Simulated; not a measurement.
# A ladder of settings on random alloy of the zinc-blende GaP-InP line, x = 0.75 (64 atoms), part 3 of 3

One fixed geometry of random alloy of the zinc-blende GaP-InP line, x = 0.75 (64 atoms) is solved on a ladder of settings. A setting counts as converged where the r.m.s. difference of forces stays under 1 % of the r.m.s. force.

Kohn-Sham DFT, PBE, PAW (set soft_2), plane waves.

The cell: 8 Ga, 32 P and 24 In. The host structure and its lattice constant were typed by rule, without a check against the phase diagram. Sampling is at Γ alone, for a cell whose shortest periodic width is 12 Å.

So far, spacing of highest filled and lowest empty level: step 10 (the reference in detail) 0.564.

### 11. Distances and neighbours

Bonds and neighbours are counted at the geometry of the runs.

Density 4.47 g/cm³, 24.99 Å³ an atom.

Pair distribution functions g(r), in bins of 0.2 Å:

| r (Å) | total | P-P | P-In | P-Ga | In-In | In-Ga | Ga-Ga |
| --- | --- | --- | --- | --- | --- | --- | --- |
| 2.40 | 0.66 | 0.00 | 1.23 | 1.62 | 0.00 | 0.00 | 0.00 |
| 2.60 | 5.55 | 0.00 | 11.20 | 10.80 | 0.00 | 0.00 | 0.00 |
| 2.80 | 0.00 | 0.00 | 0.00 | 0.00 | 0.00 | 0.00 | 0.00 |
| 3.00 | 0.00 | 0.00 | 0.00 | 0.00 | 0.00 | 0.00 | 0.00 |
| 3.20 | 0.00 | 0.00 | 0.00 | 0.00 | 0.00 | 0.00 | 0.00 |
| 3.40 | 0.00 | 0.00 | 0.00 | 0.00 | 0.00 | 0.00 | 0.00 |
| 3.60 | 0.00 | 0.00 | 0.00 | 0.00 | 0.00 | 0.00 | 0.00 |
| 3.80 | 0.00 | 0.00 | 0.00 | 0.00 | 0.00 | 0.00 | 0.00 |
| 4.00 | 0.60 | 1.20 | 0.00 | 0.00 | 1.33 | 1.00 | 1.20 |
| 4.20 | 6.40 | 12.76 | 0.00 | 0.00 | 12.35 | 13.70 | 10.50 |
| 4.40 | 0.00 | 0.00 | 0.00 | 0.00 | 0.00 | 0.00 | 0.00 |
| 4.60 | 0.00 | 0.00 | 0.00 | 0.00 | 0.00 | 0.00 | 0.00 |
| 4.80 | 4.97 | 0.00 | 9.89 | 10.05 | 0.00 | 0.00 | 0.00 |
| 5.00 | 0.12 | 0.00 | 0.27 | 0.10 | 0.00 | 0.00 | 0.00 |
| 5.20 | 0.00 | 0.00 | 0.00 | 0.00 | 0.00 | 0.00 | 0.00 |
| 5.40 | 0.00 | 0.00 | 0.00 | 0.00 | 0.00 | 0.00 | 0.00 |
| 5.60 | 0.00 | 0.00 | 0.00 | 0.00 | 0.00 | 0.00 | 0.00 |
| 5.80 | 1.69 | 3.31 | 0.00 | 0.00 | 3.49 | 3.39 | 3.50 |
| 6.00 | 0.05 | 0.18 | 0.00 | 0.00 | 0.00 | 0.09 | 0.00 |
| 6.20 | 0.02 | 0.00 | 0.04 | 0.00 | 0.00 | 0.00 | 0.00 |
| 6.40 | 2.92 | 0.00 | 5.84 | 5.86 | 0.00 | 0.00 | 0.00 |
| 6.60 | 0.00 | 0.00 | 0.00 | 0.00 | 0.00 | 0.00 | 0.00 |
| 6.80 | 0.00 | 0.00 | 0.00 | 0.00 | 0.00 | 0.00 | 0.00 |
| 7.00 | 0.02 | 0.05 | 0.00 | 0.00 | 0.04 | 0.07 | 0.00 |
| 7.20 | 4.63 | 9.24 | 0.00 | 0.00 | 9.33 | 8.97 | 10.09 |
| 7.40 | 0.00 | 0.00 | 0.00 | 0.00 | 0.00 | 0.00 | 0.00 |
| 7.60 | 2.76 | 0.00 | 5.52 | 5.51 | 0.00 | 0.00 | 0.00 |
| 7.80 | 0.00 | 0.00 | 0.00 | 0.00 | 0.00 | 0.00 | 0.00 |

Bonds by pair of elements; cutoffs follow the first minimum of g(r), held within bounds set by covalent radii, and pairs that aren't listed don't count as bonded:

| pair A-B | cutoff (Å) | bonds | mean length (Å) | spread (Å) | shortest (Å) | B about A | A about B |
| --- | --- | --- | --- | --- | --- | --- | --- |
| P-In | 2.98 | 96 | 2.53 | 0.027 | 2.44 | 3 | 4 |
| P-Ga | 2.98 | 32 | 2.54 | 0.026 | 2.49 | 1 | 4 |

How many atoms have how many bonded neighbours:

| element | mean | 4 |
| --- | --- | --- |
| Ga | 4 | 8 |
| In | 4 | 24 |
| P | 4 | 32 |

Bond angles, per cent of each kind in bins of 5°:

| angle (°) | P-In-P | In-P-In | Ga-P-In | P-Ga-P | Ga-P-Ga |
| --- | --- | --- | --- | --- | --- |
| 105–110 | 70.8 | 66.0 | 76.3 | 77.1 | 90.0 |
| 110–115 | 29.2 | 34.0 | 23.7 | 22.9 | 10.0 |

Bond angles (no mean is given where the spread exceeds 20°):

| angle | count | mean (°) | spread (°) |
| --- | --- | --- | --- |
| P-In-P | 144 | 110 | 1 |
| In-P-In | 106 | 110 | 1 |
| Ga-P-In | 76 | 110 | 0.8 |
| P-Ga-P | 48 | 110 | 0.9 |
| Ga-P-Ga | 10 | 109 | 0.6 |

Rings of the network by King's shortest-path rule, up to 12 atoms, one path for each pair of neighbours; H, halogens, alkali and alkaline-earth atoms are left out, and the last column divides by all other atoms, bonded or not:

| ring size (atoms) | rings | per network atom |
| --- | --- | --- |
| 6 | 126 | 1.97 |

For some of the pairs, g(r) has its first main peak near 4.13 Å (P-P), 2.53 Å (P-In), 2.53 Å (P-Ga), 4.14 Å (In-In), 4.14 Å (In-Ga) and 4.12 Å (Ga-Ga). With the cutoffs above, all Ga atoms have 4, all In atoms have 4 and all P atoms have 4 bonded neighbours. The P-In-P angle averages 110° with a spread of 1.0°. All rings counted have 6 atoms.

A closer look about P24, which bears the longest force: 17 atoms, nearest first, numbered in the order of the input, with positions taken from that point.

| atom | x | y | z | distance (Å) | bonds | intrinsic-atomic-orbital charge (e) | Fx | Fy | Fz (eV/Å) |
| --- | --- | --- | --- | --- | --- | --- | --- | --- | --- |
| P24 | 0.00 | 0.00 | 0.00 | 0.00 | 4 | -0.24 | 1.18 | -0.07 | 1.11 |
| In23 | -1.41 | -1.40 | -1.41 | 2.44 | 4 | 0.29 | -0.47 | -0.50 | -0.40 |
| In5 | -1.44 | 1.48 | 1.49 | 2.55 | 4 | 0.29 | -0.11 | 0.13 | -0.50 |
| In33 | 1.48 | 1.49 | -1.46 | 2.56 | 4 | 0.29 | -0.03 | -0.05 | 0.29 |
| Ga51 | 1.48 | -1.48 | 1.49 | 2.57 | 4 | 0.09 | 0.07 | 0.31 | -0.12 |
| P30 | 0.04 | -2.89 | -2.89 | 4.09 | 4 | -0.19 | -0.14 | -1.26 | -0.05 |
| P28 | -2.90 | 0.03 | -2.91 | 4.11 | 4 | -0.18 | 0.15 | 1.13 | 0.05 |
| P22 | 0.02 | -2.89 | 2.93 | 4.11 | 4 | -0.23 | 0.88 | 0.32 | -0.44 |
| P18 | -2.90 | -2.92 | 0.00 | 4.12 | 4 | -0.24 | -0.54 | 1.05 | 0.69 |
| P20 | -2.88 | 0.03 | 2.95 | 4.12 | 4 | -0.18 | -1.49 | -0.13 | -0.03 |
| P50 | 2.96 | -2.89 | 0.02 | 4.14 | 4 | -0.18 | -1.41 | -0.05 | -0.08 |
| P6 | 0.01 | 2.95 | 2.92 | 4.15 | 4 | -0.30 | 0.32 | 0.22 | 0.30 |
| P60 | 2.95 | 0.04 | -2.92 | 4.15 | 4 | -0.29 | 0.10 | -0.21 | 0.23 |
| P14 | 0.04 | 2.95 | -2.93 | 4.16 | 4 | -0.19 | -1.30 | 0.16 | 0.01 |
| P2 | -2.92 | 2.97 | -0.04 | 4.16 | 4 | -0.18 | 0.40 | -0.27 | -0.97 |
| P34 | 2.97 | 2.94 | 0.03 | 4.18 | 4 | -0.29 | -0.28 | 0.07 | -0.38 |
| P52 | 3.00 | 0.04 | 2.93 | 4.19 | 4 | -0.24 | -1.03 | -0.68 | -0.56 |

The column of bonds counts only the pairs P-In within 2.98 Å, P-Ga within 2.98 Å; other neighbours, such as metal atoms beside each other in a compound, aren't counted, and periodic images can show an atom twice.

### 12. Summary of results

```
free energy per atom                             : -2950.0809 eV/atom
density                                          : 4.469 g/cm³
pressure                                         : 0.7986 GPa
r.m.s. force component                           : 0.4703 eV/Å
gap (highest filled to lowest empty level) : 0.5644 eV
wall time of the 7 DFT runs                      : 6 min
```

What this shows: No finished run tests a higher cutoff or a denser k-mesh on its own, so convergence there is open. Of the numerical variants, basis.xc_grid = 1 (0.018 %) and support functions medium (0.053 %) stay within 1 % of the reference; cutoff 200 eV (5.9 %) lies over 1 %. Among the changes of functional, dispersion, potentials or spin set against this reference, rPW86 exchange with PBE correlation+rVV10 moves the forces most, by 11 meV/Å r.m.s. (2.4 %). At 64 atoms the run with support functions medium takes roughly 9.6 times the time of plane waves (whose run also made extra analyses, so the like-for-like ratio is larger), in 18 SCF cycles against 8. Differences between support functions and plane waves include what basis error the plane-wave run still has.

The highest filled and lowest empty levels differ by 0.564 eV at Γ alone; the mesh holds the band edges only if they fold onto it, so the gap at this level can be narrower or closed, while semilocal functionals tend to narrow gaps against experiment. With the cutoffs above, all Ga atoms have 4, all In atoms have 4 and all P atoms have 4 bonded neighbours.

**Limits.** The geometry was built by rule, was displaced at random and isn't relaxed at this level: its force components are 0.47 eV/Å r.m.s.

Measured cost of this study's runs, whether or not they are used above (In3GaP4, 64 atoms, k-mesh 1×1×1), all on 4 threads of Arm Neoverse V2, shared host:

| run | level | cutoff | runs | wall time |
| --- | --- | --- | --- | --- |
| SCF and DOS | PBE | 420 eV | 2 | 21 to 24 s each |
| SCF and DOS | PBE, medium-accuracy support functions | 420 eV | 1 | 3.9 min |
| SCF and DOS | – | 420 eV | 1 | 33 s |
| SCF and DOS | revPBE | 420 eV | 1 | 23 s |
| SCF and DOS (altered settings) | PBE | 200 eV | 1 | 9.9 s |

[Logs are printed without paths, hosts, clocks, repeated set-up lines and the standing remarks that a program may print on its own settings, such as how far it seeks lower states.]

[Hosts, paths, dates, database ids (printed as entryN), source tags and the programs' standing remarks are cut or masked in the printed files.]
